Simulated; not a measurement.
# Li2H4Pt (built on the sites of a database entry of Na2H4Pt): phonon inputs changed, part 2 of 3

Which inputs matter for the phonons of Li2H4Pt (built on the sites of a database entry of Na2H4Pt), and which break the run?

DFT PBEsol, scalar-relativistic, plane waves, PAW.

So far. Step 2 (Zone-centre response): Before it was imposed, the acoustic sum rule was missed by 2.1e-5 eV/Å² and the charge sum rule by 0.0042 e. Small misses are needed for a sound result but don't prove that mesh and cutoff are converged. The lowest optical mode is real, 230 cm⁻¹.

The structure was built from a prototype and need not be the compound's stable phase.

## Step 3: Phonons on a q mesh

Stability and thermal properties need the whole zone. Linear response on a 4×4×4 q mesh gives force constants as far as a supercell of that size would, and the tensors from the zone-centre run are typed in so that the long-range dipole term is interpolated apart.

The input, input.yaml:

```yaml
crystal:
  lattice:
    - [-2.3685020354, 2.3685020354, 2.8549408054]
    - [2.3685020354, -2.3685020354, 2.8549408054]
    - [2.3685020354, 2.3685020354, -2.8549408054]
  atoms:
    - { symbol: Li, position: [0.75, 0.25, 0.5] }
    - { symbol: Li, position: [0.25, 0.75, 0.5] }
    - { symbol: H, position: [0.2458503828, 0.2458503828, 0.4917007656] }
    - { symbol: H, position: [0.2458503828, 0.7541496172, 0.0] }
    - { symbol: H, position: [0.7541496172, 0.7541496172, 0.5082992344] }
    - { symbol: H, position: [0.7541496172, 0.2458503828, 0.0] }
    - { symbol: Pt, position: [0.0, 0.0, 0.0] }
kpoints:
  mp_grid: { grid: [8, 8, 8] }
hamiltonian:
  xc: pbesol
scf:
  occupations: { method: fixed }
output:
  eigenvalues: true
phonons:
  method: dfpt
  qmesh: [4, 4, 4]
  temperatures: { t_max: 1000, t_step: 50 }
  qpath:
    path:
      - [[0.0, 0.0, 0.0], [0.0, 0.0, 0.5], [0.25, 0.25, 0.25], [0.0, 0.5, 0.0], [0.0, 0.0, 0.0], [0.5, 0.5, -0.5], [0.42206531, 0.57793469, -0.42206531]]
      - [[-0.42206531, 0.42206531, 0.42206531], [0.0, 0.0, 0.0]]
      - [[0.0, 0.0, 0.5], [-0.34413062, 0.34413062, 0.5]]
      - [[0.5, 0.5, -0.34413062], [0.5, 0.5, -0.5]]
    npoints: 10
  non_analytic_term:
    high_frequency_dielectric_tensor: [[5.0105, 0.0, 0.0], [0.0, 5.0105, 0.0], [0.0, 0.0, 4.9164]]
    born_effective_charges:
      - { species: Li, tensor: [[1.0532, 0.0, 0.0], [0.0, 1.0532, 0.0], [0.0, 0.0, 1.0209]] }
      - { species: Li, tensor: [[1.0532, 0.0, 0.0], [0.0, 1.0532, 0.0], [0.0, 0.0, 1.0209]] }
      - { species: H, tensor: [[-0.3238, -0.4365, 0.0], [-0.4365, -0.3238, 0.0], [0.0, 0.0, -0.0317]] }
      - { species: H, tensor: [[-0.3238, 0.4365, 0.0], [0.4365, -0.3238, 0.0], [0.0, 0.0, -0.0317]] }
      - { species: H, tensor: [[-0.3238, -0.4365, 0.0], [-0.4365, -0.3238, 0.0], [0.0, 0.0, -0.0317]] }
      - { species: H, tensor: [[-0.3238, 0.4365, 0.0], [0.4365, -0.3238, 0.0], [0.0, 0.0, -0.0317]] }
      - { species: Pt, tensor: [[-0.8114, 0.0, 0.0], [0.0, -0.8114, 0.0], [0.0, 0.0, -1.9152]] }
    source: "zone-centre run at this cell"
```

Run with:

```
$ dft run input.yaml --threads 8 --pin off --max-ram 14336MiB --backend cpu --events-out ev --progress --plain --runs-dir out
```

Numbers of over 12 decimals in the logs are rounded to 6 here.

The program printed:

```text
Warning: phonons: the dynamical matrix that this run interpolates holds no multipole term above the dipole-dipole one, and a site of this crystal is no centre of inversion, so its interpolated transverse optical and acoustic branches and sound speeds can stay off near Gamma, and the density of states and the thermodynamics with them. What a run solves at a wave vector of phonons.qpoints, Gamma apart, where the deck admits one, is free of this, and under fd what a larger phonons.supercell samples
[...]
Crystal: 7 atoms, lattice volume = 64.063 Å³
Basis set: ecut = 420 eV, 1265 PW (Γ), exchange–correlation on 60×60×60 points (8 copies of the dense FFT grid, shifted against one another)
Bands: 21, of which v1, the nominal top of the filled ones, is band 14 counted from 1 (13 counted from 0)
Symmetry: 16 space group operations
k-points: 59 of 512
[...]
SCF iter   1: F=—  HF=-12855.390302 eV  |F-HF|=—  |Δ(HF+E_count)|=         —  Δρ=5.71e-3  dr2=1.32e-2  ethr=1.77e-3  ⟨swp⟩=4.4  Hψ=4650  notcnv=0  defer=251
[...]
SCF iter   8: F=-12855.385846 eV  HF=-12855.385846 eV  |F-HF|=0.00e0  |Δ(HF+E_count)|=  2.18e-11  Δρ=4.17e-8  dr2=5.57e-13  ethr=1.00e-12  ⟨swp⟩=11.3  Hψ=6651  notcnv=0
SCF 1 converged in 8 iterations: F = -12855.385846 eV  dr2 = 5.57e-13
[...]
NSCF: frozen V_eff on 59 k-points
[...]
DFPT response loops at q = (0, 0, 0) (fractional): preconditioner auto → none (the input reference at scf.mixing.eps_inf says where Resta's filter doesn't serve); β = 0.50; Broyden in place of MSR1
[...]
SCF converged after 8 iterations
Free energy (F): -12855.385846 eV
[...]
Internal energy: -12855.385846 eV  (E = F + TS)
E sigma→0 (E₀):  -12855.385846 eV
Fermi energy:    4.298428 eV
[...]
--- Band table (eV; the first three rows and the last of 59) ---
  k-point 0: bands = [... 10 lower, 2.7166, 3.2696, 4.0920, 4.0920, 11.3882, 11.9707, 11.9710, 11.9710, ... 3 higher]
  k-point 1: bands = [... 10 lower, 2.7997, 2.8964, 3.9504, 4.2825, 10.1633, 10.7745, 11.4969, 12.5131, ... 3 higher]
  k-point 2: bands = [... 10 lower, 2.7307, 3.0260, 3.5831, 4.1881, 8.8178, 9.2487, 12.1695, 13.2346, ... 3 higher]
  k-point 58: bands = [... 10 lower, 2.2050, 3.3836, 3.3836, 4.1757, 6.4097, 8.6528, 11.7361, 12.9695, ... 3 higher]
--- Phonons (Γ-DFPT): 6 representative perturbations + reference (Σ response iterations 20) ---
  ASR residual: 2.724e-5 → 0.000e0 eV/Å²; symmetrization residual: 4.439e-7 eV/Å²
  ASR residual per site (eV/Å²): 1.20e-5 1.20e-5 9.58e-6 9.58e-6 9.58e-6 9.58e-6 2.72e-5
[...]
--- Phonons (arbitrary-q DFPT): 13 irreducible q on the 4×4×4 mesh ---
  q = [0.0000, 0.0000, 0.0000] (star 1, of the zone-centre solve; hermiticity 3.07e-8, symmetrization 3.60e-14): -0.00 -0.00 0.00 230.14 240.90 240.90 263.74 263.74 346.88 357.63 496.48 496.48 793.62 832.77 849.34 894.43 894.43 1790.93 1790.93 2068.61 2081.27
  q = [0.0000, 0.0000, 0.2500] (star 4, 8 solved perturbations in 1808 linear systems a pass and spin channel, the states on 512 of 512 k-point pairs; hermiticity 2.83e-8, symmetrization 8.45e-14): 26.48 62.31 71.59 216.67 236.70 251.62 255.04 352.95 356.34 380.31 409.33 496.55 806.13 836.30 845.09 893.94 894.64 1786.11 1812.80 2075.09 2077.40
[...]
q = [0.0000, 0.2500, 0.2500] (star 16, 12 solved perturbations on 512 of 512 k-point pairs: no pair is spared here; hermiticity 3.87e-8, symmetrization 1.23e-15): 59.95 70.89 92.99 218.96 240.94 246.31 261.82 320.81 334.37 367.31 436.20 452.18 818.78 829.90 853.39 887.10 898.87 1754.74 1809.54 2072.12 2080.66
[...]
sum rule: each row above includes the acoustic sum rule's correction from the zone centre's row sums; it moved no ω² by more than (2.07 cm⁻¹)²
  mesh force constants: q→R imaginary residual 1.77e-18; ASR residual 2.724e-5 → 0.000e0 eV/Å²; symmetrization residual 7.105e-15 eV/Å²
  interpolated dispersion: 95 rows × 21 modes
  density of states and harmonic sums: on the 20×20×20 q-mesh, interpolated from the force constants of a 4×4×4 supercell (with the dipole–dipole term of supplied tensors)
  largest difference from the sums on the solved wave vectors: F 1.27e-2 eV, S 1.67e-5 and C_V 3.98e-6 eV/K
  zero-point energy: 0.934713 eV/cell   skipped modes (ω ≤ 0): 3   left out of the sums: 1.79e-5 of the cell's modes: C_V's classical limit lies that fraction below 3 k_B per atom; for a crystal, a wire or a layer, F and S can be off by more, and a phonons.interpolated_qmesh denser along its periods is the remedy for the sampling
```

Elapsed: 5.1 min, on 8 threads of Arm Neoverse V2, shared host; peak memory 1.6 GiB.

This step gave:

```
sum-rule residual before enforcement                       : 2.72e-5 eV/Å²
lowest frequency on the path                               : 0 cm⁻¹
highest frequency on the path or at a solved wavevector    : 2086 cm⁻¹
mean frequency                                             : 718 cm⁻¹
Debye temperature (second moment)                          : 1798 K
logarithmic mean frequency                                 : 443.5 cm⁻¹
lowest mode on the q mesh (acoustic modes at Γ apart)      : 26.29 cm⁻¹
zero-point energy per atom                                 : 133.5 meV
heat capacity at 300 K                                     : 14.06 J/(mol atoms K)
vibrational entropy at 300 K                               : 15.94 J/(mol atoms K)
edges of the widest gap between branches, on path and mesh : 906.3, 1725 cm⁻¹
```

Frequencies (cm⁻¹) solved at each irreducible wavevector; negative means imaginary. Frequencies by wavevector, by row:

| q in reciprocal lattice units | star | mode 1 | mode 2 | mode 3 | mode 4 | mode 19 | mode 20 | mode 21 |
| --- | --- | --- | --- | --- | --- | --- | --- | --- |
| 0 0 0 | 1 | 0 | 0 | 0 | 230.1 | 1791 | 2069 | 2081 |
| 0 0 0.25 | 4 | 26.5 | 62.3 | 71.6 | 216.7 | 1813 | 2075 | 2077 |
| 0 0 -0.5 | 2 | 61.7 | 87.8 | 95.5 | 97 | 1781 | 2069 | 2085 |
| 0 0.25 0 | 8 | 26.3 | 46.6 | 68 | 247.5 | 1826 | 2072 | 2079 |
| 0 0.25 0.25 | 16 | 60 | 70.9 | 93 | 219 | 1810 | 2072 | 2081 |
| 0 -0.5 0 | 4 | 36.5 | 65.2 | 95.6 | 253.1 | 1831 | 2076 | 2076 |
| 0 -0.5 0.25 | 8 | 63.4 | 68.8 | 79.1 | 239.6 | 1785 | 2076 | 2076 |
| 0.25 0.25 0.25 | 2 | 70.4 | 90.6 | 90.6 | 232.2 | 1778 | 2068 | 2085 |
| 0.25 0.25 -0.25 | 2 | 33.8 | 33.8 | 77.5 | 241.8 | 1788 | 2067 | 2083 |
| 0.25 -0.5 -0.5 | 8 | 45.2 | 69.2 | 83.6 | 237.1 | 1811 | 2071 | 2080 |
| 0.25 -0.25 0.25 | 4 | 41.6 | 42.4 | 92.7 | 217.5 | 1842 | 2076 | 2076 |
| 0.25 -0.25 -0.5 | 4 | 72.2 | 74.8 | 78.4 | 131.4 | 1786 | 2076 | 2077 |
| -0.5 -0.5 -0.5 | 1 | 52.9 | 52.9 | 95 | 174.9 | 1784 | 2066 | 2085 |

Symmetry leaves 13 wavevectors to solve. The lowest mode among them, the acoustic zeros apart, lies at q = (0, 0.25, 0) and is real, 26.3 cm⁻¹.

## Step 4: Test: finite displacements in the unit cell alone

The change under test: finite displacements in the unit cell alone. Against the base run the input also has no typed dielectric and Born tensors and a cap on SCF iterations.

input.yaml, the sections that differ from step 3:

```yaml
scf:
  occupations: { method: fixed }
  max_iter: 90
phonons:
  method: fd
# crystal, kpoints, hamiltonian, output: as in step 3
```

The program printed:

```text
Error: invalid value for `phonons.supercell`: required by the finite-displacement method on a deck with neither qmesh nor qpoints — the diagonal repeat sets the real-space truncation of the force constants; set supercell: [n1, n2, n3], or qmesh: [n1, n2, n3] to solve the wavevectors of that mesh each in its own smallest supercell, or method: dfpt for the supercell-free response
```

Elapsed: 0.02 s, on 8 threads; peak memory 0.031 GiB.

The input was rejected at the start.

The program's message: “Error: invalid value for `phonons.supercell`: required by the finite-displacement method on a deck with neither qmesh nor qpoints — the diagonal repeat sets the real-space truncation of the force cons …”

The fault put into the input: finite displacements without a supercell.

[end of part 2 of 3]

[Logs are printed without paths, hosts, clocks, repeated set-up lines and the standing remarks that a program may print on its own settings, such as how far it seeks lower states.]

[Hosts, paths, dates, database ids (printed as entryN), source tags and the programs' standing remarks are cut or masked in the printed files.]
